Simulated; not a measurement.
# Photoemission of Si(111) with OH, part 2 of 3

What would XPS and angle-resolved spectra of Si(111) with OH look like?

DFT, PBE, plane-wave PAW, scalar-relativistic; PAW set soft_1 (the session's first sound run).

So far, ionisation potential, upper face (eV): step 2 (relaxation) 4.29.

**3. Layer-resolved bands, DOS and potential (continued)**

Maxima picked by a test of local sharpness, so broad peaks and shoulders can be missing; peaks within 0.45 eV of a curve's cut are left out. Valence peaks, by row:

| photon energy (eV) | binding energy (eV) | height (% of the maximum within 13 eV) | main shell | its share (%) |
| --- | --- | --- | --- | --- |
| 21.2 | 9.344 | 30.7 | O 2p | 68.56 |
| 21.2 | 8.044 | 38.67 | O 2p | 70.83 |
| 21.2 | 6.444 | 25.37 | O 2p | 59.6 |
| 21.2 | 4.094 | 100 | O 2p | 85.49 |
| 21.2 | 2.944 | 39.43 | O 2p | 72.37 |
| 21.2 | 2.244 | 28.31 | O 2p | 69.37 |
| 21.2 | 1.794 | 33.06 | O 2p | 65.43 |
| 21.2 | 0.4438 | 6.23 | O 2p | 58.87 |
| 60 | 20.59 | 19.1 | O 2s | 87.85 |
| 60 | 9.344 | 29.27 | O 2p | 76.52 |
| 60 | 8.044 | 35.95 | O 2p | 81.08 |
| 60 | 6.444 | 24.25 | O 2p | 66.36 |
| 60 | 4.094 | 100 | O 2p | 90.94 |
| 60 | 2.944 | 40.04 | O 2p | 75.82 |
| 60 | 2.244 | 31.33 | O 2p | 66.68 |
| 60 | 1.794 | 36.63 | O 2p | 62.83 |
| 60 | 0.4438 | 8.01 | Si 3p | 48.93 |
| 1487 | 20.59 | 89.44 | O 2s | 95.8 |
| 1487 | 9.544 | 100 | Si 3s | 92.91 |
| 1487 | 8.044 | 74.4 | Si 3s | 84.13 |
| 1487 | 6.494 | 84.65 | Si 3s | 78.7 |
| 1487 | 5.244 | 48.24 | Si 3s | 61.92 |
| 1487 | 4.094 | 60.36 | Si 3s | 46.24 |
| 1487 | 2.944 | 51.54 | Si 3p | 51.19 |
| 1487 | 2.294 | 47.36 | Si 3p | 58.25 |
| 1487 | 1.794 | 57.02 | Si 3p | 62.88 |
| 1487 | 1.044 | 21.03 | Si 3p | 81.71 |
| 1487 | 0.4438 | 12.54 | Si 3p | 82.59 |
| 8048 | 20.59 | 49.27 | O 2s | 93.64 |
| 8048 | 9.544 | 100 | Si 3s | 98.68 |
| 8048 | 8.044 | 69.56 | Si 3s | 95.47 |
| 8048 | 6.494 | 77.14 | Si 3s | 93.01 |
| 8048 | 4.094 | 35 | Si 3s | 83.48 |
| 8048 | 2.944 | 26.48 | Si 3s | 80.18 |
| 8048 | 2.294 | 21.87 | Si 3s | 76.38 |
| 8048 | 1.844 | 24.66 | Si 3s | 74.1 |

The planar mean, electrostatic potential oscillates, so the rows of the table below give means over windows of 1 Å about each position, cut where the curve ends. Its maxima inside the range that stand out by 2 % of the span (Å: eV): 10.4: 1.93, 13.5: 1.95, 16.6: 1.46. Its minima: 8.9: -10.3, 12.0: -10.3, 15.2: -10.2, 17.4: -1.16.

From the valence-band maximum. The planar mean, electrostatic potential by z; means over each step:

| z (Å) | planar mean, electrostatic potential (eV) |
| --- | --- |
| 0 | 4.41 |
| 1 | 4.46 |
| 2 | 4.48 |
| 3 | 4.48 |
| 4 | 4.48 |
| 5 | 4.47 |
| 6 | 4.28 |
| 7 | 2.49 |
| 8 | -3.36 |
| 9 | -8.43 |
| 10 | -0.965 |
| 11 | -2.15 |
| 12 | -8.59 |
| 13 | -2.20 |
| 14 | -0.834 |
| 15 | -8.31 |
| 16 | -3.66 |
| 17 | -0.126 |
| 18 | 2.15 |
| 19 | 4.23 |
| 20 | 4.29 |
| 21 | 4.29 |
| 22 | 4.29 |
| 23 | 4.29 |
| 24 | 4.34 |

The intensity has structure finer than the step of the table below, so its rows give means over 1 eV, whole bins alone (the curve runs from -22.5 to 1.38 eV). Peaks (eV: height): O K -8.1: 31.4, -4.1: 99.9; O K, E along x -8.0: 33.2, -4.2: 85.4; O K, E along y -4.0: 157; O K, E along z -9.3: 50.4, -8.1: 49.5, -4.5: 75.7; Si K-beta -1.8: 99.8.

Shapes are the site's partial DOS without matrix elements, which overweights lines from ligand s bands. Table of intensity by emission energy less the core level's binding energy, zero at the valence-band maximum; means over each step; 7 of 9 lines; values in % of the unpolarised maximum:

| emission energy less the core level's binding energy (eV) | O K | O K, E along x | O K, E along y | O K, E along z | Si K-beta | Si K-beta, E along x | Si K-beta, E along y |
| --- | --- | --- | --- | --- | --- | --- | --- |
| -22 | 0.506 | 0.930 | 0.347 | 0.240 | 0.681 | 0.256 | 0.254 |
| -21 | 1.08 | 2.15 | 0.737 | 0.364 | 1.25 | 0.330 | 0.325 |
| -20 | 0.973 | 1.88 | 0.660 | 0.378 | 1.16 | 0.359 | 0.354 |
| -19 | 0.506 | 0.835 | 0.342 | 0.341 | 0.707 | 0.367 | 0.364 |
| -18 | 0.382 | 0.516 | 0.254 | 0.377 | 0.564 | 0.413 | 0.411 |
| -17 | 0.382 | 0.443 | 0.245 | 0.458 | 0.567 | 0.492 | 0.488 |
| -16 | 0.439 | 0.459 | 0.269 | 0.587 | 0.645 | 0.607 | 0.603 |
| -15 | 0.549 | 0.537 | 0.317 | 0.794 | 0.796 | 0.783 | 0.776 |
| -14 | 0.745 | 0.688 | 0.396 | 1.15 | 1.06 | 1.08 | 1.06 |
| -13 | 1.13 | 0.978 | 0.531 | 1.88 | 1.61 | 1.66 | 1.64 |
| -12 | 2.13 | 1.66 | 0.808 | 3.92 | 3.11 | 3.24 | 3.19 |
| -11 | 5.62 | 3.88 | 1.61 | 11.4 | 6.99 | 7.45 | 7.32 |
| -10 | 16.4 | 11.5 | 4.17 | 33.5 | 12.3 | 13.5 | 13.1 |
| -9 | 24.0 | 19.8 | 7.06 | 45.1 | 14.8 | 16.0 | 15.3 |
| -8 | 26.9 | 28.6 | 10.4 | 41.8 | 16.9 | 16.4 | 16.2 |
| -7 | 17.0 | 25.1 | 10.9 | 14.8 | 24.5 | 23.9 | 24.9 |
| -6 | 23.6 | 36.9 | 18.3 | 15.5 | 28.5 | 28.0 | 28.3 |
| -5 | 55.7 | 63.5 | 49.8 | 53.9 | 35.2 | 34.5 | 34.2 |
| -4 | 87.0 | 73.8 | 134 | 53.0 | 62.9 | 59.2 | 63.2 |
| -3 | 36.0 | 30.8 | 60.8 | 16.5 | 81.1 | 83.2 | 81.3 |
| -2 | 22.9 | 20.2 | 39.4 | 9.03 | 94.7 | 96.9 | 94.5 |
| -1 | 9.33 | 8.42 | 16.4 | 3.18 | 53.9 | 62.8 | 63.0 |
| 0 | 2.60 | 2.45 | 4.23 | 1.12 | 17.2 | 21.9 | 22.7 |

Shapes are the site's partial DOS without matrix elements, which overweights lines from ligand s bands. Emission peaks, by row:

| line | energy (eV) | height (%) |
| --- | --- | --- |
| O K | -9.294 | 25.45 |
| O K | -8.044 | 31.54 |
| O K | -4.094 | 100 |
| O K | -1.844 | 24.09 |
| O K, E along x | -8.044 | 33.33 |
| O K, E along x | -4.194 | 85.56 |
| O K, E along x | -2.244 | 21.16 |
| O K, E along y | -8.044 | 11.88 |
| O K, E along y | -3.994 | 157.8 |
| O K, E along y | -2.244 | 40.9 |
| O K, E along y | -1.794 | 41.34 |
| O K, E along z | -9.344 | 50.51 |
| O K, E along z | -8.094 | 49.68 |
| O K, E along z | -4.544 | 75.78 |
| O K, E along z | -1.844 | 10.01 |
| Si K-beta | -6.444 | 30.65 |
| Si K-beta | -1.844 | 100 |
| Si K-beta, E along x | -6.444 | 28.73 |
| Si K-beta, E along x | -2.244 | 99.51 |
| Si K-beta, E along y | -6.494 | 30.13 |
| Si K-beta, E along y | -2.194 | 96.52 |
| Si K-beta, E along z | -7.944 | 19.01 |
| Si K-beta, E along z | -6.394 | 33.24 |
| Si K-beta, E along z | -4.044 | 71.44 |
| Si K-beta, E along z | -2.944 | 86.72 |
| Si K-beta, E along z | -1.844 | 105.6 |
| Si L2,3 | -9.544 | 100 |
| Si L2,3 | -8.094 | 66.21 |
| Si L2,3 | -6.544 | 72.63 |
| Si L2,3 | -4.044 | 28.41 |
| Si L2,3 | -2.944 | 20.61 |
| Si L2,3 | -1.894 | 17.05 |

Table of broadened DOS, unweighted empty DOS by E, zero at the valence-band maximum; read off at these points:

| E (eV) | broadened DOS, unweighted empty DOS (states/eV/cell) |
| --- | --- |
| -0.97 | 0 |
| -0.87 | 0 |
| -0.67 | 0 |
| -0.57 | 0 |
| -0.47 | 0 |
| -0.27 | 0 |
| -0.17 | 0 |
| -0.07 | 9.9e-5 |
| 0.03 | 6.2e-4 |
| 0.13 | 0.00320 |
| 0.23 | 0.0139 |
| 0.33 | 0.0506 |
| 0.53 | 0.397 |
| 0.63 | 0.858 |
| 0.73 | 1.56 |
| 0.93 | 3.18 |
| 1.03 | 3.66 |
| 1.13 | 3.85 |
| 1.33 | 4.86 |
| 1.43 | 6.45 |
| 1.53 | 8.74 |
| 1.63 | 11.2 |
| 1.83 | 14.3 |
| 1.93 | 14.5 |
| 2.03 | 14.3 |
| 2.23 | 13.4 |
| 2.33 | 13.6 |
| 2.43 | 14.9 |
| 2.63 | 19.0 |
| 2.73 | 20.7 |
| 2.83 | 21.6 |
| 2.93 | 21.7 |
| 3.03 | 21.2 |
| 3.13 | 20.2 |
| 3.23 | 19.0 |
| 3.43 | 17.4 |
| 3.53 | 17.3 |
| 3.63 | 17.6 |
| 3.83 | 20.8 |
| 3.93 | 24.3 |

Recipe: projected DOS times atomic cross section and asymmetry factor (linear light, 0° from the polarisation), occupied states only, Fermi edge at 300 K, a Lorentzian width of 0.05 eV growing by 0.08 eV per eV of binding energy, and a resolution of 0.1 eV. Each atom is damped by exp[−depth/(λ cos θ)], θ = 0° from the normal, λ from the universal curve. Curves are cut 10 eV under the photon energy, above any shell that the free atom's threshold puts out of reach, or at the lower edge of the window: 11.2 eV at 21.2 eV, 22.5 eV at 60 eV, 22.5 eV at 1486.7 eV and 22.5 eV at 8047.8 eV. Matrix elements of the solid and inelastic losses aren't modelled, nor non-dipole terms, which matter above 3 keV.

How the area divides among the shells (%):

| shell | 21.2 eV | 60 eV | 1486.7 eV | 8047.8 eV |
| --- | --- | --- | --- | --- |
| O 2s | 0.0 | 12.3 | 28.3 | 20.1 |
| O 2p | 75.4 | 69.6 | 3.0 | 0.3 |
| H 1s | 12.5 | 1.2 | 0.1 | 0.0 |
| Si 3s | 4.7 | 6.6 | 55.0 | 76.9 |
| Si 3p | 7.4 | 10.3 | 13.6 | 2.6 |

Regions along c: top from 15.2 to 21.7 Å, middle from 9.8 to 14.9 Å, bottom from 3.0 to 9.5 Å.

States with weight above 0.08 nearest the zero at K of the zone, within the window kept, -7.1 to 4.2 eV (levels that the program groups as degenerate share a row):

| E (eV) | weight, total | weight, top | weight, middle | weight, bottom |
| --- | --- | --- | --- | --- |
| -4.25 | 1.00 | 0.26 | 0.33 | 0.35 |
| -4.02 | 1.00 | 0.20 | 0.13 | 0.60 |
| -3.43 | 1.00 | 0.06 | 0.41 | 0.48 |
| -3.26 | 1.00 | 0.46 | 0.39 | 0.09 |
| -2.37 | 1.00 | 0.14 | 0.58 | 0.23 |
| -2.08 | 1.00 | 0.34 | 0.55 | 0.07 |
| 2.00 | 1.00 | 0.18 | 0.69 | 0.11 |
| 2.54 | 1.00 | 0.09 | 0.53 | 0.32 |
| 2.68 | 1.00 | 0.14 | 0.54 | 0.26 |
| 4.08 | 1.00 | 0.25 | 0.43 | 0.27 |

States with weight above 0.08 nearest the zero at Γ of the zone, within the window kept, -7.1 to 4.2 eV (levels that the program groups as degenerate share a row):

| E (eV) | weight, total | weight, top | weight, middle | weight, bottom |
| --- | --- | --- | --- | --- |
| -1.78 | 1.00 | 0.16 | 0.56 | 0.26 |
| -1.02 | 1.00 | 0.05 | 0.71 | 0.19 |
| -1.00 | 1.00 | 0.03 | 0.70 | 0.22 |
| -0.55 | 1.00 | 0.17 | 0.26 | 0.47 |
| -0.48 | 1.00 | 0.11 | 0.29 | 0.51 |
| -0.10 | 1.00 | 0.25 | 0.48 | 0.18 |
| 0.00 | 1.00 | 0.32 | 0.46 | 0.11 |
| 1.41 | 1.00 | 0.42 | 0.46 | 0.06 |
| 1.80 | 1.00 | 0.07 | 0.55 | 0.32 |
| 2.22 | 1.00 | 0.04 | 0.50 | 0.42 |

States with weight above 0.08 nearest the zero at M of the zone, within the window kept, -7.1 to 4.2 eV (levels that the program groups as degenerate share a row):

| E (eV) | weight, total | weight, top | weight, middle | weight, bottom |
| --- | --- | --- | --- | --- |
| -2.91 | 1.00 | 0.24 | 0.54 | 0.19 |
| -2.59 | 1.00 | 0.04 | 0.69 | 0.23 |
| -2.08 | 1.00 | 0.18 | 0.57 | 0.20 |
| -1.90 | 1.00 | 0.17 | 0.31 | 0.44 |
| -1.32 | 1.00 | 0.30 | 0.47 | 0.13 |
| 0.93 | 1.00 | 0.10 | 0.69 | 0.16 |
| 1.54 | 1.00 | 0.15 | 0.48 | 0.32 |
| 1.58 | 1.00 | 0.22 | 0.31 | 0.35 |
| 2.05 | 1.00 | 0.18 | 0.55 | 0.19 |
| 2.94 | 1.00 | 0.22 | 0.54 | 0.22 |

The largest force component on a free atom is 0.017 eV/Å, so the atoms are at rest for these settings too.

**4. Z+1 stand-in on atom 9**

System of this step: Si23PH8O4. The cell holds 36 atoms: 8 H, 4 O, 1 P and 23 Si. Cell: a = 7.679 Å, b = 7.679 Å, c = 24.634 Å, α = 90.0°, β = 90.0°, γ = 60.0°. It derives from Si. Regions: ad, 8 atoms (4 O and 4 H); L1, 4 atoms (1 P and 3 Si); L2, 4 atoms (4 Si); L3, 4 atoms (4 Si); mid, 4 atoms (4 Si); rest, 12 atoms (8 Si and 4 H). Vacuum lies along c.

An atom with a screened core hole acts much like the next element, so total energies with that element on different sites give core-level shifts.

input.yaml

```yaml
crystal:
  lattice:
    - [7.6791796437, 0.0, 0.0]
    - [3.8395898218, 6.6503646517, 0.0]
    - [0.0, 0.0, 24.6337769138]
  atoms:
    - { symbol: H, position: [0.0538299551, 0.0501956295, 0.7186085187] }
    - { symbol: H, position: [0.5538299551, 0.0501956295, 0.7186085187] }
    - { symbol: H, position: [0.0538299551, 0.5501956295, 0.7186085187] }
    - { symbol: H, position: [0.5538299551, 0.5501956295, 0.7186085187] }
    - { symbol: O, position: [-0.0118013152, -0.0125516255, 0.6996814812] }
    - { symbol: O, position: [0.4881986848, -0.0125516255, 0.6996814812] }
    - { symbol: O, position: [-0.0118013152, 0.4874483745, 0.6996814812] }
    - { symbol: O, position: [0.4881986848, 0.4874483745, 0.6996814812] }
[... 24 atom lines left out ...]
    - { symbol: H, position: [0.0, 0.0, 0.284162677] }
    - { symbol: H, position: [0.5, 0.0, 0.284162677] }
    - { symbol: H, position: [0.0, 0.5, 0.284162677] }
    - { symbol: H, position: [0.5, 0.5, 0.284162677] }
kpoints:
  mp_grid: { grid: [3, 3, 1] }
scf:
  occupations: { method: fermi_dirac, width: 0.02 }
  n_extra_bands: 27
hamiltonian:
  xc: pbe
  pseudopotentials: { kind: paw, paw: { folder: soft_1 } }
output:
  forces: true
  write_potential: true
  volumetric_format: []
efield:
  axis: 3
  dipole_correction: true
```

Run with:

```console
$ dft run input.yaml --threads 4 --pin off --max-ram 11264MiB --backend cpu --events-out ev --progress --plain --runs-dir out
```

Run time: 52 s. Hardware: 4 threads of Intel Xeon at 2.50GHz (Skylake/Cascade Lake), shared host; peak memory 2.5 GiB; 3.2 min of CPU time.

This run has no spin polarisation although its electron count is odd.

Numbers from this step:

```yaml
free_energy: -17776.0337 eV
energy_at_zero_smearing: -17776.0226 eV
smearing_term_ts: 0.02225 eV
fermi_energy: 1.032 eV
symmetry_operations: 1
```

**5. Z+1 stand-in on atom 12**

System of this step: Si23PH8O4. The cell holds 36 atoms: 8 H, 4 O, 23 Si and 1 P. Its edges and angles: a = 7.679 Å, b = 7.679 Å, c = 24.634 Å, α = 90.0°, β = 90.0°, γ = 60.0°. It derives from Si. Regions: ad, 8 atoms (4 O and 4 H); L1, 4 atoms (3 Si and 1 P); L2, 4 atoms (4 Si); L3, 4 atoms (4 Si); mid, 4 atoms (4 Si); rest, 12 atoms (8 Si and 4 H). Vacuum lies along c.

The same swap on atom 12.

Edit input.yaml of step 4 so:

```diff
@@ -14,6 +14,6 @@
     - { symbol: O, position: [0.4881986848, 0.4874483745, 0.6996814812] }
-    - { symbol: P, position: [-0.0021119165, -0.0036261517, 0.6313534155] }
+    - { symbol: Si, position: [-0.0021119165, -0.0036261517, 0.6313534155] }
     - { symbol: Si, position: [0.4978880835, -0.0036261517, 0.6313534155] }
     - { symbol: Si, position: [-0.0021119165, 0.4963738483, 0.6313534155] }
-    - { symbol: Si, position: [0.4978880835, 0.4963738483, 0.6313534155] }
+    - { symbol: P, position: [0.4978880835, 0.4963738483, 0.6313534155] }
     - { symbol: Si, position: [0.8316492104, 0.330243596, 0.5994344343] }
```

Elapsed: 51 s, on 4 threads; peak memory 2.6 GiB; 3.2 min of CPU time.

**6. Z+1 stand-in on atom 13**

System of this step: Si23PH8O4. The cell holds 36 atoms: 8 H, 4 O, 23 Si and 1 P. Its edges and angles: a = 7.679 Å, b = 7.679 Å, c = 24.634 Å, α = 90.0°, β = 90.0°, γ = 60.0°. It derives from Si. Regions: ad, 8 atoms (4 O and 4 H); L1, 4 atoms (4 Si); L2, 4 atoms (1 P and 3 Si); L3, 4 atoms (4 Si); mid, 4 atoms (4 Si); rest, 12 atoms (8 Si and 4 H). Vacuum lies along c.

The same swap on atom 13.

Edit input.yaml of step 5 so:

```diff
@@ -17,4 +17,4 @@
     - { symbol: Si, position: [-0.0021119165, 0.4963738483, 0.6313534155] }
-    - { symbol: P, position: [0.4978880835, 0.4963738483, 0.6313534155] }
-    - { symbol: Si, position: [0.8316492104, 0.330243596, 0.5994344343] }
+    - { symbol: Si, position: [0.4978880835, 0.4963738483, 0.6313534155] }
+    - { symbol: P, position: [0.8316492104, 0.330243596, 0.5994344343] }
     - { symbol: Si, position: [0.3316492104, 0.330243596, 0.5994344343] }
```

Run time: 53 s. Hardware: 4 threads; peak memory 2.6 GiB; 3.3 min of CPU time.

Numbers from this step:

| Quantity | Value |
| --- | --- |
| free energy | -17777.0466 eV |
| energy at zero smearing | -17777.0370 eV |
| smearing term TS | 0.01930 eV |
| Fermi energy | 1.077 eV |

**7. Z+1 stand-in on atom 21**

System of this step: Si23PH8O4. The cell holds 36 atoms: 8 H, 4 O, 23 Si and 1 P. Cell: a = 7.679 Å, b = 7.679 Å, c = 24.634 Å, α = 90.0°, β = 90.0°, γ = 60.0°. It derives from Si. Regions: ad, 8 atoms (4 O and 4 H); L1, 4 atoms (4 Si); L2, 4 atoms (4 Si); L3, 4 atoms (4 Si); mid, 4 atoms (1 P and 3 Si); rest, 12 atoms (8 Si and 4 H). Vacuum lies along c.

The same swap on atom 21.

Edit input.yaml of step 6 so:

```diff
@@ -18,3 +18,3 @@
     - { symbol: Si, position: [0.4978880835, 0.4963738483, 0.6313534155] }
-    - { symbol: P, position: [0.8316492104, 0.330243596, 0.5994344343] }
+    - { symbol: Si, position: [0.8316492104, 0.330243596, 0.5994344343] }
     - { symbol: Si, position: [0.3316492104, 0.330243596, 0.5994344343] }
@@ -26,3 +26,3 @@
     - { symbol: Si, position: [0.3336799645, 0.8330989686, 0.5034236864] }
-    - { symbol: Si, position: [0.1669937934, 0.1664838496, 0.4710523311] }
+    - { symbol: P, position: [0.1669937934, 0.1664838496, 0.4710523311] }
     - { symbol: Si, position: [0.6669937934, 0.1664838496, 0.4710523311] }
```

Run time: 69 s. Hardware: 4 threads; peak memory 2.6 GiB; 4.1 min of CPU time.

This step gave:

```yaml
free_energy: -17776.9094 eV
energy_at_zero_smearing: -17776.8993 eV
smearing_term_ts: 0.02027 eV
fermi_energy: 0.8975 eV
```

(Part 2 of 3 ends here.)

[Logs are printed without paths, hosts, clocks, repeated set-up lines and the standing remarks that a program may print on its own settings, such as how far it seeks lower states.]

[Hosts, paths, dates, database ids (printed as entryN), source tags and the programs' standing remarks are cut or masked in the printed files.]

[Maps of the electrostatic potential energy from the program leave out the sawtooth potential of an applied field or a dipole correction, so their vacuum need not be flat; work functions include it.]
